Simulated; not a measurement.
# 1T-IrO2 monolayer in a perpendicular field

What dipole does a perpendicular field induce in the 1T-IrO2 monolayer? A positive field points along +c.

Method: plane-wave DFT, PBE-D3(BJ), built-in PAW (set soft_1); PAW set soft_1.

Most raw output is cut from this account.

### 1. The starting structure

The cell holds 3 atoms: 2 O and 1 Ir. Cell: a = 2.810 Å, b = 2.810 Å, c = 35.361 Å, α = 90.0°, β = 90.0°, γ = 120.0°. Vacuum lies along c.

### 2. Relaxation

The starting cell is a guess, so the in-plane lattice and the atoms are relaxed first, with the slab cut off from its images along the normal.

The input, input.yaml:

```yaml
crystal:
  lattice:
    - [2.809607, 0.0, 0.0]
    - [-1.4048035, 2.4331910367, 0.0]
    - [0.0, 0.0, 35.3608367219]
  atoms:
    - { symbol: O, position: [0.6666666667, 0.3333333333, 0.4694459051] }
    - { symbol: Ir, position: [0.0, 0.0, 0.5], spin: 1.0 }
    - { symbol: O, position: [0.3333333333, 0.6666666667, 0.5305540949] }
  periodic: [true, true, false]
magnetization:
  spin_polarized: true
kpoints:
  mp_grid: { grid: [12, 12, 1] }
hamiltonian:
  xc: pbe
  dispersion: d3bj
  pseudopotentials: { kind: paw, paw: { folder: soft_1 } }
scf:
  occupations: { method: fermi_dirac, width: 0.05 }
  convergence: { dr2_threshold: 1.0e-09 }
relax:
  f_tol: 0.004
  max_steps: 90
  cell: {}
output:
  write_potential: true
  write_density: true
  volumetric_format: npy
```

Started as:

```bash
$ dft run input.yaml --threads 2 --pin off --max-ram 3072MiB --backend cpu --events-out ev --progress --plain --runs-dir out
```

Elapsed: 2.3 min, on 2 threads of Arm Neoverse N1, shared host; peak memory 0.62 GiB.

The steps of the relaxation:

```csv
step,energy less that of the first step (eV),largest force component (eV/Å),volume (Å³)
1,0.0000,2.2766,241.74
2,-0.7234,0.0530,265.95
3,-0.9970,0.7557,290.27
4,-0.9895,0.0310,308.53
5,-1.0435,0.1437,297.29
6,-1.0454,0.0343,296.70
7,-1.0457,0.0008,296.18
8*,-1.1253,0.0112,296.18
9,-1.1308,0.0255,300.12
10,-1.1308,0.0002,301.03
11*,-1.1325,0.0004,301.03
```

Relaxation steps marked * repeat the geometry before them on a plane-wave basis chosen anew for their cell, so energy and pressure can jump there. Relaxation step 4 was tried and not accepted.

The run keeps the 12 symmetry operations that it works with, so distortions that break them were not tested.

```csv
cell as run,before,after,change
a (Å),2.810,3.135,+11.6 %
b (Å),2.810,3.135,+11.6 %
```

The atoms that moved most (Å, along periodic axes as changes of fractional coordinates times the final cell, across vacuum about the mean position):

```csv
atom,dx,dy,dz,length
O1,0.000,0.000,0.181,0.181
O3,0.000,0.000,-0.181,0.181
```

Final coordinates:

```xyz
3
Lattice="3.1353 0.0000 0.0000 -1.5676 2.7152 0.0000 0.0000 0.0000 35.3608" Properties=species:S:1:pos:R:3
O     1.5676    0.9051   16.7811
Ir    0.0000    0.0000   17.6804
O     0.0000    1.8102   18.5798
```

Numbers from this step:

| Item | Value |
| --- | --- |
| energy at zero smearing | -13068.8043 eV |

The lattice constant a goes from 2.810 to 3.135 Å.

### 3. Atoms held, field 0

A sawtooth potential applies the field, turning back in the middle of the vacuum. With the dipole correction the typed value is the field outside the slab. The induced dipole is small, so the SCF threshold is tight.

The cell differs from the one that the last finished run ended in (c 35.361 → 19.799 Å).

The input, input.yaml:

```yaml
crystal:
  lattice:
    - [3.1352719042, 0.0, 0.0]
    - [-1.5676359521, 2.7152251169, 0.0]
    - [0.0, 0.0, 19.7986890651]
  atoms:
    - { symbol: O, position: [0.6666666667, 0.3333333333, 0.4545755515] }
    - { symbol: Ir, position: [0.0, 0.0, 0.5] }
    - { symbol: O, position: [0.3333333333, 0.6666666667, 0.5454244485] }
kpoints:
  mp_grid: { grid: [18, 18, 1] }
  band_path:
    path: [[0, 0, 0], [0.5, 0, 0], [0.33333333, 0.33333333, 0], [0, 0, 0]]
    npoints: 16
hamiltonian:
  xc: pbe
  dispersion: d3bj
  pseudopotentials: { kind: paw, paw: { folder: soft_1 } }
scf:
  occupations: { method: fermi_dirac, width: 0.02585 }
  convergence: { dr2_threshold: 1.0e-10 }
efield:
  axis: 3
  dipole_correction: true
  ramp_position: 0.97
  ramp_width: 0.06
  amplitude: 0
output:
  dos: { projected: true, e_range: [-6, 5] }
  write_potential: true
  write_density: true
  volumetric_format: npy
  elf: true
```

Elapsed: 18 s, on 2 threads; peak memory 0.44 GiB; 35 s of CPU time.

Numbers from this step:

```
energy at zero smearing   : -13068.8084 eV
work function, upper face : 6.319 eV
dipole along the normal   : -5.65e-7 e·Å
```

Running mean over a fixed 2.8 Å (it still follows the layers) of the planar mean; the ramp of the sawtooth is left out. Table of electron's electrostatic potential energy less the Fermi level by z:

z (Å), electron's electrostatic potential energy less the Fermi level (eV) and a bar from the least value:
```
      3.0        6.3 ##############################
      3.5        6.3 ##############################
      4.0        6.3 ##############################
      4.5        6.3 ##############################
      5.0        6.3 ##############################
      5.5        6.3 ##############################
      6.0        6.3 ##############################
      6.5        6.3 ##############################
      7.0        6.0 #############################
      7.5        4.6 ###########################
      8.0        1.5 ######################
      8.5       -2.8 ##############
      9.0       -7.2 #######
      9.5      -10.2 #
     10.0      -11.1 
     10.5       -9.2 ###
     11.0       -5.5 ##########
     11.5       -1.0 #################
     12.0        3.0 ########################
     12.5        5.4 ############################
     13.0        6.2 ##############################
     13.5        6.3 ##############################
     14.0        6.3 ##############################
     14.5        6.3 ##############################
     15.0        6.3 ##############################
     15.5        6.3 ##############################
     16.0        6.3 ##############################
     16.5        6.3 ##############################
```

The density of states has structure finer than the step of the table below, so its rows give means over 0.2 eV, whole bins alone (the curve runs from -6 to 1.99 eV). Peaks (eV: height): -4.84: 5.30, -4.37: 9.28, -2.94: 5.21, -0.98: 7.19, -0.05: 7.20, 0.09: 4.87, 0.51: 5.78.

Table of density of states by energy, zero at the Fermi level; means over each step:

```csv
energy (eV),density of states (states/eV a cell)
-5.8,0.977
-5.6,0.780
-5.4,0.678
-5.2,0.671
-5.0,1.27
-4.8,4.68
-4.6,4.65
-4.4,6.43
-4.2,1.17
-4.0,0.595
-3.8,0.481
-3.6,0.525
-3.4,0.901
-3.2,1.20
-3.0,2.72
-2.8,3.08
-2.6,2.43
-2.4,0
-2.2,0
-2.0,0.0112
-1.8,0.361
-1.6,1.31
-1.4,1.95
-1.2,2.77
-1.0,4.46
-0.8,3.80
-0.6,3.61
-0.4,2.87
-0.2,2.04
0.0,3.59
0.2,1.62
0.4,1.25
0.6,0.476
0.8,0
```

Projected DOS per atom over height of the atomic layer and energy from the Fermi level. Layers: O Ir O from below.

Ten even steps from '0' (0.00 states/eV) to '9' (3.20 states/eV), each cell a mean:
```
000
000
000
000
020
151
151
181
090
040
010
000
202
404
101
000
000
535
535
000
000
101
```
Columns: height of the atomic layer (Å) from 9 to 10.8; rows upwards: energy from the Fermi level (eV) from -5.96 to 1.96.

The electronic bands at the labelled points (eV, zero at the Fermi level):

```csv
point,band 11,band 12,band 13,band 14,band 15,band 16,band 17,band 18
Γ,-2.94,-2.94,-1.94,-1.94,0.48,4.39,4.39,4.65
halfway,-4.19,-2.72,-0.86,-0.74,0.23,2.80,3.93,6.44
M,-4.23,-2.92,-1.30,-1.03,-0.58,2.70,3.97,9.28
halfway,-4.38,-3.20,-1.49,-0.65,-0.07,2.74,3.48,9.82
K,-4.34,-3.60,-1.74,-0.04,-0.04,2.95,2.95,10.45
halfway,-4.80,-2.52,-1.07,-0.22,-0.06,2.82,3.50,7.00
Γ,-2.94,-2.94,-1.94,-1.94,0.48,4.39,4.39,4.65
```

ELF in the ca plane at fractional y = 0.000, with atoms of Ir within 0.2 Å of it. It is the smooth field of the valence electrons, not physical close to the nuclei.

Values, 5 rows by 16 columns, each cell a mean:
```
0.00 0.00 0.00 0.00 0.00 0.00 0.04 0.29 0.54 0.37 0.07 0.00 0.00 0.00 0.00 0.00
0.00 0.00 0.00 0.00 0.00 0.00 0.08 0.27 0.25 0.27 0.12 0.01 0.00 0.00 0.00 0.00
0.00 0.00 0.00 0.00 0.00 0.01 0.14 0.42 0.16 0.39 0.21 0.01 0.00 0.00 0.00 0.00
0.00 0.00 0.00 0.00 0.00 0.00 0.05 0.22 0.36 0.25 0.08 0.00 0.00 0.00 0.00 0.00
0.00 0.00 0.00 0.00 0.00 0.00 0.04 0.35 0.53 0.44 0.08 0.00 0.00 0.00 0.00 0.00
```
Columns run along c (16.0 Å, from fractional 0.07 to 0.88 of the cell), rows up along a (3.1 Å). Atoms in or near the plane, at fractional coordinates: Ir at (0.50, 0.00).

Valence density in the ca plane at fractional y = 0.000, with atoms of Ir within 0.2 Å of it. It is the smooth field of the valence electrons, not physical close to the nuclei.

Ten steps, logarithmic in the rise over the least value, from '0' (0.0 e/Å³) to '9' (9.5 e/Å³), each cell a mean:
```
00000000000000000001369997410000000000000000
00000000000000000001246775310000000000000000
00000000000000000001234443321000000000000000
00000000000000000002333333321000000000000000
00000000000000000001333333321000000000000000
00000000000000000001235654310000000000000000
00000000000000000001358986310000000000000000
00000000000000000001379998420000000000000000
```
Columns run along c (16.0 Å, from fractional 0.07 to 0.88 of the cell), rows up along a (3.1 Å). Atoms in or near the plane, at fractional coordinates: Ir at (0.50, 0.00).

Electrostatic potential energy in the ca plane at fractional y = 0.000, with atoms of Ir within 0.2 Å of it. With pseudopotentials it is smooth inside the atoms' cores, unlike the true potential.

Ten even steps from '0' (-50 eV) to '9' (4 eV), each cell a mean:
```
99999999999999999999830001799999999999999999
99999999999999999999862015899999999999999999
99999999999999999999987778999999999999999999
99999999999999999999998888999999999999999999
99999999999999999999988888999999999999999999
99999999999999999999985457899999999999999999
99999999999999999999850003799999999999999999
99999999999999999999720000699999999999999999
```
Columns run along c (16.0 Å, from fractional 0.07 to 0.88 of the cell; values clipped at the 3rd and 97th percentile), rows up along a (3.1 Å). Atoms in or near the plane, at fractional coordinates: Ir at (0.50, 0.00).

The work function of the upper face is 6.32 eV.

### 4. Atoms held, field 0.1 V/Å

input.yaml, as its differences from that of step 3:

```diff
@@ -24,7 +24,6 @@
   dipole_correction: true
-  ramp_position: 0.97
-  ramp_width: 0.06
-  amplitude: 0
+  ramp_position: 0.9172
+  ramp_width: 0.1657
+  amplitude: 0.1
 output:
-  dos: { projected: true, e_range: [-6, 5] }
   write_potential: true
@@ -32,2 +31 @@
   volumetric_format: npy
-  elf: true
```

It took 17 s on 2 threads; peak memory 0.41 GiB.

The dipole is 0.0138 e·Å.

### 5. Atoms held, field -0.1 V/Å

input.yaml, as its differences from that of step 4:

```diff
@@ -26,3 +26,3 @@
   ramp_width: 0.1657
-  amplitude: 0.1
+  amplitude: -0.1
 output:
```

The job ended after 17 s (2 threads; peak memory 0.41 GiB; 34 s of CPU time).

The dipole is -0.0138 e·Å.

### 6. Response, atoms held

This step: plane-wave DFT, PBE-D3(BJ), built-in PAW (set soft_1); response to a field along the normal, atoms held; PAW set soft_1.

The dipoles give the slope, and the difference of two potentials shows where the field is screened.

Numbers from this step:

| Item | Value |
| --- | --- |
| equivalent conductor thickness p/(ε₀AE) | 2.933 Å |
| distance between the outer atoms | 1.799 Å |

Table of dipole of the cell by applied field:

```csv
applied field (V/Å),dipole of the cell (e·Å)
-0.1000,-0.0138
0.0000,-5.6e-7
0.1000,0.0138
```

Local field over the applied field, running mean. From the potentials at -0.1 and 0.1 V/Å; running mean over 2.5 Å. Table of local field over applied field by z:

z (Å), local field over applied field and a bar from the least value:
```
      4.5      1.000 ##############################
      5.0      1.000 ##############################
      5.5      0.998 ##############################
      6.0      0.993 ##############################
      6.5      0.976 #############################
      7.0      0.927 ###########################
      7.5      0.818 ########################
      8.0      0.660 ##################
      8.5      0.478 ############
      9.0      0.302 ######
      9.5      0.173 #
     10.0      0.140 
     10.5      0.216 ###
     11.0      0.370 ########
     11.5      0.552 ##############
     12.0      0.728 #####################
     12.5      0.870 #########################
     13.0      0.953 ############################
     13.5      0.986 ##############################
     14.0      0.996 ##############################
     14.5      0.999 ##############################
     15.0      1.000 ##############################
     15.5      1.000 ##############################
```

Electrons, planar mean, per unit field. Induced electron density against z:

```csv
z (Å),induced electron density (e/Å³ per V/Å)
4.11,1.3e-7
4.55,4.9e-7
4.84,1.1e-6
5.28,3.5e-6
5.72,1.2e-5
6.16,3.8e-5
6.45,8.0e-5
6.89,2.4e-4
7.33,6.9e-4
7.77,0.00177
8.07,0.00295
8.51,0.00386
8.95,0.00177
9.24,0.00202
9.68,1.8e-4
10.12,-1.8e-4
10.56,-0.00202
10.85,-0.00177
11.29,-0.00386
11.73,-0.00295
12.03,-0.00177
12.47,-6.9e-4
12.91,-2.4e-4
13.35,-8.0e-5
13.64,-3.8e-5
14.08,-1.2e-5
14.52,-3.5e-6
14.96,-1.1e-6
15.25,-4.9e-7
15.69,-1.3e-7
```

By hand: between -0.1 and 0.1 V/Å the dipole changes by 0.02759 e·Å, a slope of 0.1380 e·Å²/V. A perfect conductor of thickness t has p = ε₀AEt, so t = 180.95 × 0.1380 / 8.513 = 2.93 Å (e/ε₀ = 180.95 V·Å, A in Å²).

The induced dipole is that of a conductor 2.93 Å thick.

### 7. What came out

```json
{
 "gap without field": "none",
 "work function, upper face": "6.32 eV",
 "equivalent conductor thickness, atoms held": "2.93 Å"
}
```

**Reading.** The induced dipole equals that of a perfect conductor 2.93 Å thick, while the outer atoms lie 1.80 Å apart. There is no gap over 0.03 eV, with or without the field. The first relaxation ran with spin and lost its moment, and the later runs have none; other magnetic states were not tried. Spin-orbit coupling is left out, which matters for the bands of elements this heavy.

[Logs are printed without paths, hosts, clocks, repeated set-up lines and the standing remarks that a program may print on its own settings, such as how far it seeks lower states.]

[Hosts, paths, dates, database ids (printed as entryN), source tags and the programs' standing remarks are cut or masked in the printed files.]

[Maps of the electrostatic potential energy from the program leave out the sawtooth potential of an applied field or a dipole correction, so their vacuum need not be flat; planar profiles and work functions include it.]

[The density of states shown here was stored with 400 of the rows of the run's finer table, so its peaks can read low, often by over a quarter, or be missed, and its means over a window can be off by a tenth or more.]
